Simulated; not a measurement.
# As (honeycomb bilayer): band gap by G0W0 on PBE, part 2 of 2

How far does one-shot GW move the PBE gap of As (honeycomb bilayer)?

PBE, then G0W0 on it, plane waves, PAW. Known limits of the many-body steps: not at the basis limit; coarse mesh for a sheet; no spin-orbit coupling.

So far. Step 3 (The PBE band structure): The gap is indirect, with the least direct gap 0.80 eV higher.

## Step 4: One-shot GW

Now the one-shot GW correction: screening in the RPA, then the self-energy of the levels asked for. This step takes PAW set soft_1 files.

This step: G0W0 on PBE, plane waves, PAW; PAW set soft_1.

Input file input.yaml:

```yaml
crystal:
  lattice:
    - [3.614021696, 0.0, 0.0]
    - [-1.807010848, 3.1298345985, 0.0]
    - [0.0, 0.0, 34.1]
  atoms:
    - { symbol: As, position: [0.3333333333, 0.6666666667, 0.4606872782] }
    - { symbol: As, position: [0.6666666667, 0.3333333333, 0.4201710997] }
    - { symbol: As, position: [0.0, 0.0, 0.5798289003] }
    - { symbol: As, position: [0.6666666667, 0.3333333333, 0.5394617589] }
  periodic: [true, true, false]
kpoints:
  mp_grid: { grid: [6, 6, 1] }
hamiltonian:
  xc: pbe
  pseudopotentials: { kind: paw, paw: { folder: soft_1 } }
scf:
  occupations: { method: fixed }
  convergence: { dr2_threshold: 1.0e-10 }
gw:
  n_empty_bands: 568
  ecut_chi: 75.0
  qp_bands: [v2, c2]
  qp_kpoints: band_edges
  screening: { model: contour_deformation }
```

The run is started by

```sh
dft run input.yaml --threads 4 --pin off --max-ram 17510MiB --backend cpu --events-out ev --progress --plain --runs-dir out
```

Numbers of over 12 decimals in the logs are rounded to 6 here.

What it wrote:

```text
[...]
Crystal: 4 atoms, lattice volume = 385.715 Å³
Basis set: ecut = 420 eV, 7433 PW (Γ)
Bands: 36, of which v1, the nominal top of the filled ones, is band 30 counted from 1 (29 counted from 0)
Symmetry: 6 space group operations
[...]
k-points: 7 of 36 (time reversal used)
[...]
SCF iter  15: F=-19424.468667 eV  HF=-19424.468667 eV  |F-HF|=2.91e-11  |Δ(HF+E_count)|=  6.55e-11  Δρ=2.26e-8  dr2=1.99e-11  ethr=1.00e-12  ⟨swp⟩=13.6  Hψ=1092  notcnv=0
SCF 1 converged in 15 iterations: F = -19424.468667 eV  dr2 = 1.99e-11
[...]
WARN: eigensolver did not converge (k=6): 2 band(s) unlocked after 6 eigensolves, warm-restarted (20 sweeps on the last) at ethr=1.06e-11 eV (storage-precision floor; scheduled 1.00e-12 eV) (lowest unlocked band 601, counted from 0; max residual 2.93e-4 eV among the unlocked bands, 2.93e-4 eV over every band; other slots of this pass that fall short are told together in one closing line; warning suppressed until the next SCF loop or pass starts)
G₀W₀ screening: q 1/7
[... further progress lines ...]
SCF converged after 15 iterations
Free energy (F): -19424.468667 eV
[...]
Internal energy: -19424.468667 eV  (E = F + TS)
E sigma→0 (E₀):  -19424.468667 eV
Fermi energy:    -4.734271 eV
[...]
--- Band table (eV; the first three rows and the last of 7) ---
  k-point 0: bands = [... 26 lower, -5.5657, -5.3575, -5.3575, -4.7912, -3.5974, -2.4814, -2.1147, -2.1147, ... 2 higher]
  k-point 1: bands = [... 26 lower, -6.3015, -6.2579, -5.9786, -4.7343, -3.1809, -2.8471, -1.5878 (-1.5878°), -1.2454 (-1.2454°), ... 2 higher]
  k-point 2: bands = [... 26 lower, -7.1474, -6.8303, -6.4706, -5.9410, -4.1155, -3.0224, -1.6309, -1.4100, ... 2 higher]
  k-point 6: bands = [... 26 lower, -8.1280, -7.5696, -7.3507, -6.7661, -3.6002, -3.2234, -1.4323, -0.5178, ... 2 higher]
  ° read free of the cell's end (the report's vacuum.weakly_bound_levels)
--- G₀W₀: contour deformation, 7 samples at zero and on the imaginary axis and 2 off it, 36 q-points, 568 empty bands' worth ---
  eigenvalues of the whole cell's RPA ε∞ on this k-mesh (on a slab, of 1 + 4πα/V) = 1.2226, 5.4533, 5.4533; static W/v taken at q = 0 is 0.376049
  band pass: the eigensolver left bands unlocked in 1 slot; of largest residual, k=6: 1 band unlocked, the lowest band 602 (counted from 1), max residual 7.00e-5 eV over all its bands; `*` marks the rows of those k-points, and any row can be off: every row's sums read bands of every k-point
  gw.qp_kpoints: band_edges: 5 of 7 stored k-points solved, in 1 pass; an edge of the gap read off the rows below is read off those points alone
    valence top: of the k-points left out ik 4 came nearest to being solved in a further pass, in band 30 (counted from 1, as in the quasiparticle table): it holds the edge there only if its correction is more favourable than any solved in that band by at least 0.618 eV; those differ by 0.119 eV
    conduction bottom: of the k-points left out ik 5 came nearest to being solved in a further pass, in band 31 (counted from 1, as in the quasiparticle table): it holds the edge there only if its correction is more favourable than any solved in that band by at least 1.071 eV; those differ by 0.268 eV
    ik  band        ε_KS         Σx   Σc(E_QP)       V_xc       Z   E_QP_lin       E_QP  E_QP is
     0    29     -5.3575   -16.3153     0.9913   -14.9614  0.7369    -5.7246    -5.7201  root
     0    30     -4.7912   -13.7074     0.3883   -13.0147  0.7345    -5.0977    -5.0955  root
     0    31     -3.5974   -10.4591    -3.4081   -14.3243  0.7462    -3.1340    -3.1403  root
     0    32     -2.4814   -10.5244    -3.6268   -14.5509  0.7340    -2.0746    -2.0818  root
     1    29     -5.9786   -16.1722     1.1958   -14.5868  0.7300    -6.3719    -6.3681  root
     1    30     -4.7343   -14.8345     0.6397   -13.8628  0.7314    -5.0690    -5.0663  root
     1    31     -3.1809    -9.4921    -3.4603   -13.3031  0.7342    -2.8269    -2.8303  root
     1    32     -2.8471    -9.1753    -3.4417   -12.9354  0.7359    -2.5253    -2.5288  root
     2    29     -6.4706   -15.1005     1.4930   -13.1832  0.7049    -6.9036    -6.8950  root
     2    30     -5.9410   -15.2108     1.2774   -13.5278  0.7166    -6.3519    -6.3465  root
     2    31     -4.1155    -8.7787    -3.1418   -12.1690  0.7452    -3.8655    -3.8670  root
     2    32     -3.0224    -8.7369    -3.5334   -12.5407  0.7383    -2.7496    -2.7520  root
     3    29     -7.1476   -15.1391     1.7638   -12.9271  0.6991    -7.6036    -7.5958  root
     3    30     -6.6194   -15.1520     1.5080   -13.2207  0.7088    -7.0498    -7.0428  root
     3    31     -3.7179    -8.8743    -3.3391   -12.4809  0.7416    -3.4496    -3.4504  root
     3    32     -3.4609    -8.4148    -3.4165   -12.0654  0.7457    -3.2237    -3.2268  root
     6    29     -7.3507   -15.6160     2.0201   -13.1415  0.6878    -7.8130    -7.8051  root *
     6    30     -6.7661   -15.8219     1.6953   -13.7062  0.7078    -7.1937    -7.1865  root *
     6    31     -3.6002    -7.8323    -3.2814   -11.3033  0.7357    -3.4117    -3.4107  root *
     6    32     -3.2234    -8.1447    -3.3963   -11.7877  0.7369    -2.9755    -2.9768  root *
```

Run time: 11 min. Hardware: 4 threads of Arm Neoverse V1, shared host; peak memory 7 GiB.

Numbers from this step:

```
bands summed                                 : 598
plane waves in the screening matrix          : 607
q-points in the mesh                         : 36
G0W0 gap on the mesh                         : 1.199 eV
k of the valence top                         : 0, 0.1667, 0
k of the conduction bottom                   : 0, 0.3333, 0
starting gap on the mesh                     : 0.6188 eV
Z at the valence top                         : 0.7314
Z at the conduction bottom                   : 0.7452
least direct G0W0 gap on the computed points : 1.955 eV
```

The gap on the mesh goes from 0.62 eV to 1.20 eV, a correction of +0.58 eV. Between the two edge states, bare exchange in place of the xc potential would open the gap by 4.36 eV, and correlation takes back 3.78 eV. The start differs from the 0.39 eV found before because this mesh misses an edge.

Limits: finite bands, cutoff and mesh; coarse mesh for a sheet; no spin-orbit coupling. v1 is the top filled band, c1 the lowest empty one. Levels before and after the correction, in eV, zero at the valence-band top of each column:

```tsv
	conduction bottom	valence top
Kohn-Sham	0.62	0.00
G0W0	1.20	0.00
```

```tsv
	level	occupation	energy (eV)
Kohn-Sham	(0 0.167 0) v2	2	-1.244
Kohn-Sham	(0 0.167 0) v1	2	0.000
Kohn-Sham	(0 0.167 0) c1	0	1.553
Kohn-Sham	(0 0.167 0) c2	0	1.887
Kohn-Sham	(0 0.333 0) v2	2	-1.736
Kohn-Sham	(0 0.333 0) v1	2	-1.207
Kohn-Sham	(0 0.333 0) c1	0	0.619
Kohn-Sham	(0 0.333 0) c2	0	1.712
G0W0	(0 0.167 0) v2	2	-1.302
G0W0	(0 0.167 0) v1	2	0.000
G0W0	(0 0.167 0) c1	0	2.236
G0W0	(0 0.167 0) c2	0	2.537
G0W0	(0 0.333 0) v2	2	-1.829
G0W0	(0 0.333 0) v1	2	-1.280
G0W0	(0 0.333 0) c1	0	1.199
G0W0	(0 0.333 0) c2	0	2.314
```

How the two edges are built up, in eV (the quasiparticle level is the starting level plus Σx plus Σc less Vxc):

```tsv
run	edge	start	Σx	Σc	Vxc	Z	QP
G0W0	valence top	-4.73	-14.83	0.64	-13.86	0.73	-5.07
G0W0	conduction bottom	-4.12	-8.78	-3.14	-12.17	0.75	-3.87
```

## Step 5: Spin-orbit coupling

Spin-orbit coupling can split or shift the edges; a non-collinear run measures by how much.

This step: DFT, PBE with spin-orbit coupling, plane waves, PAW; PAW set soft_1.

Input file input.yaml:

```yaml
crystal:
  lattice:
    - [3.614021696, 0.0, 0.0]
    - [-1.807010848, 3.1298345985, 0.0]
    - [0.0, 0.0, 34.1]
  atoms:
    - { symbol: As, position: [0.3333333333, 0.6666666667, 0.4606872782] }
    - { symbol: As, position: [0.6666666667, 0.3333333333, 0.4201710997] }
    - { symbol: As, position: [0.0, 0.0, 0.5798289003] }
    - { symbol: As, position: [0.6666666667, 0.3333333333, 0.5394617589] }
  periodic: [true, true, false]
kpoints:
  mp_grid: { grid: [6, 6, 1] }
  band_path:
    path:
      - [0.0, 0.0, 0.0]
      - [0.5, 0.0, 0.0]
      - [0.3333333333, 0.3333333333, 0.0]
      - [0.0666666667, 0.0666666667, 0.0]
      - [0.35, 0.0, 0.0]
    npoints: 1
hamiltonian:
  xc: pbe
  pseudopotentials: { kind: paw_fr, paw: { folder: soft_1 } }
scf:
  occupations: { method: fermi_dirac, width: 0.02 }
  n_extra_bands: 10
magnetization:
  noncollinear: true
  spin_orbit: true
output:
  eigenvalues: true
  forces: true
  stress: true
```

What it wrote:

```text
[...]
non-collinear run that drives no moment, with spin-orbit: no starting moment large enough to seed its density (crystal.atoms[].spin), no starting occupations that ask for one, no magnetisation constraint and no magnetic field, so the semilocal B_xc is pinned to zero
Crystal: 4 atoms, lattice volume = 385.715 Å³
Basis set: ecut = 420 eV, 7433 PW (Γ), exchange–correlation on 50×50×480 points (8 copies of the dense FFT grid, shifted against one another)
Bands: 70, of which v1, the nominal top of the filled ones, is band 60 counted from 1 (59 counted from 0)
Symmetry: 6 space group operations + 6 with time reversal
[...]
k-points: 7 of 36 (time reversal used)
Projection manifold: j_resolved (fully-relativistic pseudo-atomic orbitals)
[...]
SCF iter   1: F=—  HF=-19425.046709 eV  |F-HF|=—  |Δ(HF+E_count)|=         —  Δρ=1.32e-2  dr2=5.42e-1  dr2_m=0.00e0 (ungated)  ethr=9.03e-4  |M|=0.00e0 ∫|m|=0.00e0 μB  |m|>n=0.0e0 m-floor=0.0e0 τ_xc=0.0e0  β_m=0.30  ⟨swp⟩=2.0  Hψ=3169  notcnv=0
[...]
spin=Noncollinear: Resta preconditioning applied to the charge; magnetization (m_x, m_y, m_z) channels mix plain (no charge-response kernel on spin).
SCF iter   2: F=—  HF=-19425.006976 eV  |F-HF|=—  |Δ(HF+E_count)|=   3.97e-2  Δρ=9.51e-3  dr2=2.77e-1  dr2_m=0.00e0 (ungated)  ethr=9.03e-4  |M|=0.00e0 ∫|m|=0.00e0 μB  |m|>n=0.0e0 m-floor=0.0e0 τ_xc=0.0e0  β_m=0.62  ⟨swp⟩=2.6  Hψ=664  notcnv=0
[...]
SCF iter  10: F=-19424.975477 eV  HF=-19424.975477 eV  |F-HF|=6.69e-9  |Δ(HF+E_count)|=   2.55e-7  Δρ=1.36e-6  dr2=9.14e-9  dr2_m=0.00e0 (ungated)  ethr=1.67e-10  |M|=0.00e0 ∫|m|=0.00e0 μB  |m|>n=0.0e0 m-floor=0.0e0 τ_xc=0.0e0  ⟨swp⟩=16.4  Hψ=2972  notcnv=0
SCF 1 converged in 10 iterations: F = -19424.975477 eV  dr2 = 9.14e-9
[...]
SCF converged after 10 iterations
Magnetization: |M| = 0.0000 μB,  M = (+0.0000, +0.0000, +0.0000) μB
Absolute magnetization: 0.0000 μB (∫|m|)
  site 0: m = (+0.0000, +0.0000, +0.0000) μB, |m| = 0.0000 μB  (R = 1.03 Å)
  site 1: m = (+0.0000, +0.0000, +0.0000) μB, |m| = 0.0000 μB  (R = 1.03 Å)
  site 2: m = (+0.0000, +0.0000, +0.0000) μB, |m| = 0.0000 μB  (R = 1.03 Å)
  site 3: m = (+0.0000, +0.0000, +0.0000) μB, |m| = 0.0000 μB  (R = 1.03 Å)
Free energy (F): -19424.975477 eV
[...]
Internal energy: -19424.975477 eV  (E = F + TS)
E sigma→0 (E₀):  -19424.975477 eV
Entropy (-TS):   -0.000000 eV (-0.000 meV/atom)
Fermi energy:    -4.421506 eV
[...]
--- Forces (eV/Å), atoms counted from 1 ---
  atom   1  As     0.00000000    -0.00000000    -0.07737279
  atom   2  As     0.00000000     0.00000000    -0.09610418
  atom   3  As    -0.00000000     0.00000000     0.10050853
  atom   4  As    -0.00000000    -0.00000000     0.07296117
  max |Σ_I F_I| component: 7.27e-6 eV/Å
--- 2D stress c σ (N/m, compression-positive) ---
        1.715643       0.000000       0.000000
       -0.000000       1.715643       0.000000
        0.000000       0.000000       0.000000
  P = ½ c Tr σ = 1.7156 N/m
--- Band table (eV; the first three rows and the last of 7) ---
  k-point 0: bands = [... 56 lower, -5.2322, -5.2322, -4.7655, -4.7655, -3.6044, -3.6044, -2.5043, -2.5043, ... 6 higher]
  k-point 1: bands = [... 56 lower, -5.9782, -5.9772, -4.7346, -4.7244, -3.1865, -3.1860, -2.8523, -2.8490, ... 6 higher]
  k-point 2: bands = [... 56 lower, -6.4662, -6.4490, -5.9437, -5.9239, -4.1156, -4.1137, -3.0248, -3.0227, ... 6 higher]
  k-point 6: bands = [... 56 lower, -7.3881, -7.3122, -6.7682, -6.7644, -3.6044, -3.5974, -3.2335, -3.2115, ... 6 higher]
  ° read free of the cell's end (the report's vacuum.weakly_bound_levels)
```

It took 30 s on 4 threads; peak memory 2.1 GiB.

Numbers from this step:

```yaml
gap: 0.3670 eV
valence_top_at: k = (0.067, 0.067, 0.000)
conduction_bottom_at: k = (0.350, 0.000, 0.000)
least_direct_gap: 1.161 eV
cell_height: 34.1 Å
thickness_between_outer_atoms: 5.444 Å
ionisation_potential_top_face: 4.563 eV
electron_affinity_top_face: 4.196 eV
```

The gap stands −0.02 eV against PBE.

With spin-orbit coupling the PBE gap goes from 0.391 eV to 0.367 eV, a change of −0.023 eV, read at the same corners and edge points and on the mesh. Added to the G0W0 gap, 1.199 eV, it gives 1.176 eV.

## Step 6: Summary of results

```yaml
pbe_gap: 0.39 eV, indirect
g0w0_gap_on_the_mesh: 1.20 eV, from k = (0.000, 0.167, 0.000) to k = (0.000, 0.333, 0.000)
with_the_spin_orbit_change: 1.18 eV
gw_settings: 6×6×1 mesh, 568 empty bands, screening to 75 eV, PAW set soft_1 files
known_limits: not at the basis limit; coarse mesh for a sheet
```

In words: The starting gap on the GW mesh lies 0.23 eV above that of the first step, which used other files or more points, so the gap over the zone is lower by roughly that much. The correction moves the gap on the mesh from 0.62 eV to 1.20 eV (+0.58 eV): the valence edge shifts by −0.33 eV and the conduction edge by +0.25 eV on the run's own scale; in a sheet such absolute shifts are far from their band limit. Z is 0.73 and 0.75 at the edges, as usual for well-defined quasiparticles. The GW step took 11 min, about 89 times the 7.6 s of the PBE step. The run is at finite bands, cutoff and mesh; with a second rung (259 bands and 41 eV gave 1.08 eV, 598 bands and 75 eV 1.20 eV), a line in one over the bands estimates the limit at 1.29 eV on this mesh. The mesh in the plane is coarse for a sheet; gap and any exciton binding can still move on denser ones.

[Paths, hosts, dates, memory and timing lines, banners, echoed tables and standing remarks are left out of the program output.]

[Logs are printed without paths, hosts, clocks, repeated set-up lines and the standing remarks that a program may print on its own settings, such as how far it seeks lower states.]

[Runs of the session that timed out or met a known fault of the program may be left out.]

[Cells called generated may have been cut or substituted from an entry of the Crystallography Open Database or the Materials Project.]

[Hosts, paths, dates, database ids (printed as entryN), source tags and the programs' standing remarks are cut or masked in the printed files.]
